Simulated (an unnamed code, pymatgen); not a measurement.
# What does CuPb2S2Br2 look like in a diffractometer?

Space group I4/mmm (no. 139), a = 4.7587 Å, c = 15.4429 Å.

```
site  atom    x    y       z
  4e    Pb  1/2  1/2  0.1224
  4d    Br  1/2    0     1/4
  2a    Cu    0    0       0
  4c     S  1/2    0       0
```

The structure is made up (other elements in a known structure type) and was relaxed with DFT (PBEsol) in that symmetry; it need not be stable.

Predict the lines for Ag Kα (mean) X-rays, λ = 0.560885 Å, 1° to 20° (lines of intensity 0.5 or more), with no thermal factor.

```csv
2θ (°),d (Å),I,hkl
7.071,4.5477,60.7,101
8.331,3.8607,2.0,004
9.207,3.4943,80.0,103
9.561,3.3649,18.0,110
10.432,3.0847,16.4,112
12.429,2.5907,47.5,105
12.695,2.5367,100.0,114
13.538,2.3794,65.6,200
15.289,2.1082,19.7,211
15.769,2.0443,2.8,116
15.916,2.0256,2.4,204
16.109,2.0015,5.9,107
16.396,1.9667,37.6,213
16.707,1.9304,18.4,008
18.417,1.7524,33.6,215
18.473,1.7472,0.6,206
19.190,1.6825,25.2,220
19.284,1.6744,6.6,118
```

The strongest lines are 114 at 12.70°, 103 at 9.21° and 200 at 13.54°. Calculated with pymatgen: kinematic powder X-ray diffraction, neutral independent atoms without anomalous dispersion, Lorentz-polarisation factor of an unpolarised beam without monochromator.

Intensity goes as |F|² × multiplicity × Lorentz-polarisation factor, with F = Σ f exp(−B s²) × Σ exp 2πi(hx + ky + lz) over the elements, s = sin θ/λ (f in electrons):

| hkl | s (Å⁻¹) | Pb: f·T × phase sum | Br: f·T × phase sum | Cu: f·T × phase sum | S: f·T × phase sum | abs F | m | LP | I |
| --- | --- | --- | --- | --- | --- | --- | --- | --- | --- |
| 114 | 0.197 | 69.80 × (-3.99) | 27.89 × (-4.00) | 23.66 × (2.00) | 11.19 × (-4.00) | 387.6 | 8 | 160.7 | 100.0 |
| 004 | 0.130 | 75.31 × (-3.99) | 31.08 × (4.00) | 26.10 × (2.00) | 13.24 × (4.00) | 71.1 | 2 | 376.1 | 2.0 |
| 200 | 0.210 | 68.74 × (4.00) | 27.31 × (4.00) | 23.18 × (2.00) | 10.85 × (4.00) | 474.0 | 4 | 141.0 | 65.6 |

For 114, |F| is 80 % of what all atoms in phase would give; for 004 it is 13 %.

Give the powder pattern for neutrons of λ = 1.5402 Å, 2θ from 0° to 75° (lines of intensity 1 or more; no thermal factor).

| 2θ (°) | d (Å) | I | hkl |
| --- | --- | --- | --- |
| 19.499 | 4.5477 | 11.2 | 101 |
| 23.012 | 3.8607 | 4.1 | 004 |
| 25.463 | 3.4943 | 82.5 | 103 |
| 26.460 | 3.3649 | 4.9 | 110 |
| 28.913 | 3.0847 | 41.2 | 112 |
| 34.585 | 2.5907 | 54.5 | 105 |
| 35.347 | 2.5367 | 99.0 | 114 |
| 37.769 | 2.3794 | 100.0 | 200 |
| 42.850 | 2.1082 | 5.1 | 211 |
| 44.259 | 2.0443 | 13.6 | 116 |
| 44.691 | 2.0256 | 4.8 | 204 |
| 45.258 | 2.0015 | 1.1 | 107 |
| 46.104 | 1.9667 | 55.4 | 213 |
| 47.024 | 1.9304 | 33.7 | 008 |
| 52.137 | 1.7524 | 53.0 | 215 |
| 54.480 | 1.6825 | 53.2 | 220 |
| 54.765 | 1.6744 | 2.5 | 118 |
| 56.991 | 1.6141 | 2.6 | 109 |
| 58.424 | 1.5779 | 1.5 | 301 |
| 59.907 | 1.5424 | 3.0 | 224 |
| 60.369 | 1.5317 | 1.4 | 217 |
| 61.063 | 1.5159 | 17.6 | 303 |
| 61.561 | 1.5048 | 2.2 | 310 |
| 61.824 | 1.4991 | 86.9 | 208 |
| 62.849 | 1.4770 | 21.4 | 312 |
| 66.155 | 1.4110 | 18.4 | 305 |
| 66.554 | 1.4035 | 13.1 | 1 1 10 |
| 66.631 | 1.4021 | 69.0 | 314 |
| 69.768 | 1.3465 | 11.9 | 1 0 11 |
| 70.412 | 1.3358 | 3.8 | 219 |
| 71.692 | 1.3150 | 2.3 | 321 |
| 72.712 | 1.2991 | 12.7 | 316 |
| 74.078 | 1.2785 | 27.0 | 323 |
| 74.771 | 1.2683 | 67.2 | 228 |

The strongest lines are 200 at 37.77°, 114 at 35.35° and 208 at 61.82°. These are simulated lines (pymatgen; kinematic powder neutron diffraction, constant wavelength, bound coherent scattering lengths of natural elements, Lorentz factor 1/(sin² θ cos θ), nuclear scattering alone).

Scattering powers: Pb Z = 82, b = 9.405 fm, Br Z = 35, b = 6.795 fm, Cu Z = 29, b = 7.718 fm and S Z = 16, b = 2.847 fm.

What the underlying runs cost (CuPb2S2Br2), all on 4 threads of Arm Neoverse V1, shared host:

| program | run | level | atoms | k-mesh | cutoff | wall time |
| --- | --- | --- | --- | --- | --- | --- |
| pymatgen | X-ray powder pattern | – | – | – | – | 1.5 s |
| pymatgen | neutron powder pattern | – | – | – | – | 1.5 s |
| unnamed code | cell relaxation | PBEsol, spin-polarised | 7 | 8×8×8 | 420 eV | 84 s |

[Logs are printed without paths, hosts, clocks, repeated set-up lines and the standing remarks that a program may print on its own settings, such as how far it seeks lower states.]

[A formula made up here can match a known compound.]
